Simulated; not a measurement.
# WS2/WS2/WS2 (multilayer of trigonal-prismatic sheets): band gap by G0W0 on PBE, part 3 of 3

Aim: the quasiparticle gap of WS2/WS2/WS2 (multilayer of trigonal-prismatic sheets), starting from PBE.

PBE, then G0W0 on it, plane waves, PAW. Known limits of the many-body steps: finite bands, screening cutoff and k mesh; no spin-orbit coupling in G0W0; screening cutoff under 40 eV in some runs.

So far. Step 3 (Bands along the symmetry lines): Over mesh and path the gap is 1.134 eV, from k = Γ to k = (0.167, 0.167, 0.000). The least direct gap found is 1.852 eV, at k = (0.333, 0.333, 0.000). On the 9×9×1 mesh alone the same run gives 1.236 eV, so that mesh misses an edge of PBE: 1.236 − 1.134 = +0.102 eV. Step 4 (The quasiparticle correction): Over 9 of 12 irreducible mesh points the G0W0 gap is 1.722 eV, from k = Γ to k = (0.111, 0.222, 0.000). The PBE gap of this run on the mesh is 1.236 eV.

### Step 5. Spin-orbit coupling

This run has two-component orbitals with spin-orbit coupling.

This step: DFT, PBE with spin-orbit coupling, plane waves, PAW.

input.yaml

```yaml
crystal:
  lattice:
    - [3.1558784816, 0.0, 0.0]
    - [-1.5779392408, 2.7330709363, 0.0]
    - [0.0, 0.0, 53.8]
  atoms:
    - { symbol: W, position: [0.3333333333, 0.6666666667, 0.3870100169] }
    - { symbol: S, position: [0.6666666667, 0.3333333333, 0.4162776184] }
    - { symbol: S, position: [0.6666666667, 0.3333333333, 0.3577055322] }
    - { symbol: W, position: [0.6666666667, 0.3333333333, 0.5] }
    - { symbol: S, position: [0.3333333333, 0.6666666667, 0.5292536339] }
    - { symbol: S, position: [0.3333333333, 0.6666666667, 0.4707463661] }
    - { symbol: W, position: [0.3333333333, 0.6666666667, 0.6129899831] }
    - { symbol: S, position: [0.6666666667, 0.3333333333, 0.6422944678] }
    - { symbol: S, position: [0.6666666667, 0.3333333333, 0.5837223816] }
  periodic: [true, true, false]
kpoints:
  mp_grid: { grid: [9, 9, 1] }
  band_path:
    path:
      - [0.0, 0.0, 0.0]
      - [0.5, 0.0, 0.0]
      - [0.3333333333, 0.3333333333, 0.0]
      - [0.1666666667, 0.1666666667, 0.0]
    npoints: 1
hamiltonian:
  xc: pbe
scf:
  occupations: { method: fermi_dirac, width: 0.02 }
  n_extra_bands: 14
magnetization:
  noncollinear: true
  spin_orbit: true
output:
  eigenvalues: true
  forces: true
  stress: true
  write_density: true
  write_potential: true
  elf: true
  volumetric_format: npy
```

The run is started by

```
$ dft run input.yaml --threads 3 --pin off --max-ram 92160MiB --backend cuda --events-out ev --progress --plain --runs-dir out --devices 1 --max-vram 13GiB
```

Numbers of over 12 decimals in the logs are rounded to 6 here.

Output:

```text
[...]
GPUs: using 1 of 1 available (devices: 1).
[...]
non-collinear run that drives no moment, with spin-orbit: no starting moment large enough to seed its density (crystal.atoms[].spin), no starting occupations that ask for one, no magnetisation constraint and no magnetic field, so the semilocal B_xc is pinned to zero
[...]
GPU FFT provider: cuFFT
GPU libraries: cuBLAS 13.8.2, cuFFT 12.4.0, cuSOLVER 12.3.4
Crystal: 9 atoms, lattice volume = 464.038 Å³
Basis set: ecut = 420 eV, 8963 PW (Γ), exchange–correlation on 48×48×720 points (8 copies of the dense FFT grid, shifted against one another)
Bands: 92, of which v1, the nominal top of the filled ones, is band 78 counted from 1 (77 counted from 0)
Symmetry: 12 space group operations + 12 with time reversal
[...]
k-points: 12 of 81 (time reversal used)
Projection manifold: j_resolved (fully-relativistic pseudo-atomic orbitals)
[...]
GPU buffer pool allocated for 207360 grid points (all kernels)
[...]
SCF iter   1: F=—  HF=-36649.097437 eV  |F-HF|=—  |Δ(HF+E_count)|=         —  Δρ=2.73e-2  dr2=3.77e0  dr2_m=0.00e0 (ungated)  ethr=3.10e-3  |M|=0.00e0 ∫|m|=0.00e0 μB  |m|>n=0.0e0 m-floor=0.0e0 τ_xc=0.0e0  β_m=0.30  ⟨swp⟩=11.5  Hψ=7852  notcnv=0
[...]
spin=Noncollinear: Resta preconditioning applied to the charge; magnetization (m_x, m_y, m_z) channels mix plain (no charge-response kernel on spin).
[...]
site 5: m = (+0.0000, +0.0000, +0.0000) μB, |m| = 0.0000 μB  (R = 0.99 Å)
  site 6: m = (+0.0000, +0.0000, +0.0000) μB, |m| = 0.0000 μB  (R = 0.99 Å)
  site 7: m = (+0.0000, +0.0000, +0.0000) μB, |m| = 0.0000 μB  (R = 0.99 Å)
  site 8: m = (+0.0000, +0.0000, +0.0000) μB, |m| = 0.0000 μB  (R = 0.99 Å)
Free energy (F): -36647.961440 eV
[...]
Internal energy: -36647.961440 eV  (E = F + TS)
E sigma→0 (E₀):  -36647.961440 eV
Fermi energy:    -4.547992 eV
[...]
--- Forces (eV/Å), atoms counted from 1 ---
  atom   1  W     -0.00000000     0.00000000    -0.08932341
  atom   2  S     -0.00000000    -0.00000000    -0.02021302
  atom   3  S      0.00000000    -0.00000000    -0.11667462
  atom   4  W     -0.00000000    -0.00000000    -0.00000000
  atom   5  S      0.00000000     0.00000000    -0.00179639
  atom   6  S      0.00000000     0.00000000     0.00179639
  atom   7  W     -0.00000000     0.00000000     0.08932341
  atom   8  S     -0.00000000    -0.00000000     0.11667462
  atom   9  S      0.00000000    -0.00000000     0.02021302
  max |Σ_I F_I| component: 1.39e-17 eV/Å
--- 2D stress c σ (N/m, compression-positive) ---
        6.693843       0.000000       0.000000
       -0.000000       6.693843       0.000000
        0.000000       0.000000       0.000000
  P = ½ c Tr σ = 6.6938 N/m
--- Band table (eV; the first three rows and the last of 12) ---
  k-point 0: bands = [... 74 lower, -5.4809, -5.4809, -5.1142, -5.1142, -2.8680, -2.8680, -2.8503, -2.8503, ... 10 higher]
  k-point 1: bands = [... 74 lower, -5.6917, -5.6917, -5.4842, -5.4842, -3.1589, -3.1589, -3.1028, -3.1028, ... 10 higher]
  k-point 2: bands = [... 74 lower, -6.3751, -6.3751, -6.3624, -6.3624, -3.6662, -3.6662, -3.4277, -3.4277, ... 10 higher]
  k-point 11: bands = [... 74 lower, -5.9035, -5.4876, -5.4859, -5.4616, -3.8185, -3.8046, -3.7985, -3.7755, ... 10 higher]
[key lines of the parts left out:]
SCF converged after 11 iterations
Magnetization: |M| = 0.0000 μB,  M = (+0.0000, +0.0000, +0.0000) μB
```

It took 11 s on 1 × NVIDIA H100 80GB HBM3 (shared by 6 runs) with 3 threads of AMD EPYC 7R13 (Zen 3), shared host; peak memory 1.5 GiB; 19 s of CPU time.

This step gave:

| Item | Value |
| --- | --- |
| gap | 1.079 eV |
| valence top at | Γ |
| conduction bottom at | k = (0.167, 0.167, 0.000) |
| least direct gap | 1.643 eV |
| cell height | 53.80 Å |
| thickness between outer atoms | 15.31 Å |
| ionisation potential (top face) | 5.114 eV |
| electron affinity (top face) | 4.035 eV |

Over mesh and listed points the gap is 1.079 eV, from k = Γ to k = (0.167, 0.167, 0.000). The least direct gap found is 1.643 eV, at k = (0.333, 0.333, 0.000). On the 9×9×1 mesh alone the same run gives 1.181 eV, so that mesh misses an edge of PBE+SOC: 1.181 − 1.079 = +0.102 eV. PBE+SOC against PBE: 1.079 − 1.134 = −0.055 eV, with the same mesh, set of files (read in its fully relativistic form for the spin-orbit run) and cutoff, and both edges at the same k points. The spin-orbit run sees mesh and listed points alone, so its gap is an upper bound: the coupling can move an edge off these points, the more so as this crystal has no centre of inversion, and the change over the zone, its sign included where it is small, is not known. The program's warnings for this run: xc potential rough in thin density.

### Step 6. Side by side

Each gap is the least one over the points named; times are wall times on shared hosts, not benchmarks. A G0W0 time includes the run's own self-consistent start. Runs with listed points see these and the mesh alone, so an edge that moves elsewhere is missed. Rows marked * are further runs, not shown as steps, whose inputs differ from the G0W0 step on the same start in the columns given; solver thresholds can differ too.

```csv
level,mesh,"files, cutoff","bands summed, screening",points,gap (eV),valence top,conduction bottom,least direct gap (eV),time
PBE,9×9×1,"soft_2 PAW, 420 eV",-,mesh and path,1.134,Γ,"(0.167, 0.167, 0.000)",1.852,12 s
PBE+SOC,9×9×1,"soft_2 PAW, 420 eV",-,mesh and listed points,1.079,Γ,"(0.167, 0.167, 0.000)",1.643,11 s
G0W0@PBE*,9×9×1,"soft_2 PAW, 420 eV","285, 38 eV",9 of 12 irreducible mesh points,1.675,Γ,"(0.111, 0.222, 0.000)",2.462,49 s
G0W0@PBE,9×9×1,"soft_2 PAW, 420 eV","656, 70 eV",9 of 12 irreducible mesh points,1.722,Γ,"(0.111, 0.222, 0.000)",2.436,2.9 min
```

### Step 7. Results

| Item | Value |
| --- | --- |
| PBE gap over mesh and path | 1.134 eV, from k = Γ to k = (0.167, 0.167, 0.000) |
| G0W0@PBE gap over 9 of 12 irreducible mesh points | 1.722 eV, from k = Γ to k = (0.111, 0.222, 0.000) |
| PBE+SOC gap over mesh and listed points | 1.079 eV |
| GW settings | 9×9×1 mesh, 617 empty bands, screening to 70 eV |
| known limits | finite bands, screening cutoff and k mesh; no spin-orbit coupling in G0W0; screening cutoff under 40 eV in some runs |

In words: Over 9 of 12 irreducible mesh points the G0W0 gap is 1.722 eV, from k = Γ to k = (0.111, 0.222, 0.000). The PBE gap of this run on the mesh is 1.236 eV. The two states that bound the G0W0 gap lie that far apart at the start, so the correction of the gap is 1.722 − 1.236 = +0.486 eV. The valence state moves by −5.146 − (−5.134) = −0.012 eV and the conduction state by −3.424 − (−3.898) = +0.474 eV, on the run's own scale; with 285 bands the edge states move by +0.337 and +0.776 eV, so the split between the edges depends on the bands and cutoff. Over mesh and path, PBE puts the conduction bottom at k = (0.167, 0.167, 0.000), where no G0W0 correction was computed. The G0W0 gap over the whole zone is therefore not known from this run; at its settings it can only be equal to or under the 1.722 eV found, and no correction is carried over from another point. For the start itself the gap is 1.134 eV over mesh and path and 1.236 eV on the mesh of the G0W0 run. From 285 bands and 38 eV to 656 bands and 70 eV the gap moves by 1.722 − 1.675 = +0.047 eV; bands and screening cutoff rise together, so their parts are not told apart. Two runs can't test a law of convergence, so the limit is not known. PBE+SOC against PBE: 1.079 − 1.134 = −0.055 eV, with the same mesh, set of files (read in its fully relativistic form for the spin-orbit run) and cutoff, and both edges at the same k points. The spin-orbit run sees mesh and listed points alone, so its gap is an upper bound: the coupling can move an edge off these points, the more so as this crystal has no centre of inversion, and the change over the zone, its sign included where it is small, is not known. What spin-orbit coupling does to the G0W0 levels was not computed, so no sum with the G0W0 gap is formed. For the G0W0 step: the program's warnings for this run: eigensolver not converged. The G0W0 runs are scalar-relativistic. No pair of G0W0 runs that differ in the mesh alone is shown (9×9×1 is a supercell whose nearest images lie 28 Å apart), so the error from the mesh is not known here. G0W0 is shown with one set of atomic data (soft_2 PAW), so the error from the files is not known here. A screening cutoff under 40 eV is crude: G0W0@PBE with 285 bands at 38 eV.

[Paths, hosts, dates, memory and timing lines, banners, echoed tables and standing remarks are left out of the program output.]

[Logs are printed without paths, hosts, clocks, repeated set-up lines and the standing remarks that a program may print on its own settings, such as how far it seeks lower states.]

[Runs of the session that timed out or met a known fault of the program may be left out.]

[Cells called generated may have been cut or substituted from an entry of the Crystallography Open Database or the Materials Project.]

[Hosts, paths, dates, database ids (printed as entryN), source tags and the programs' standing remarks are cut or masked in the printed files.]
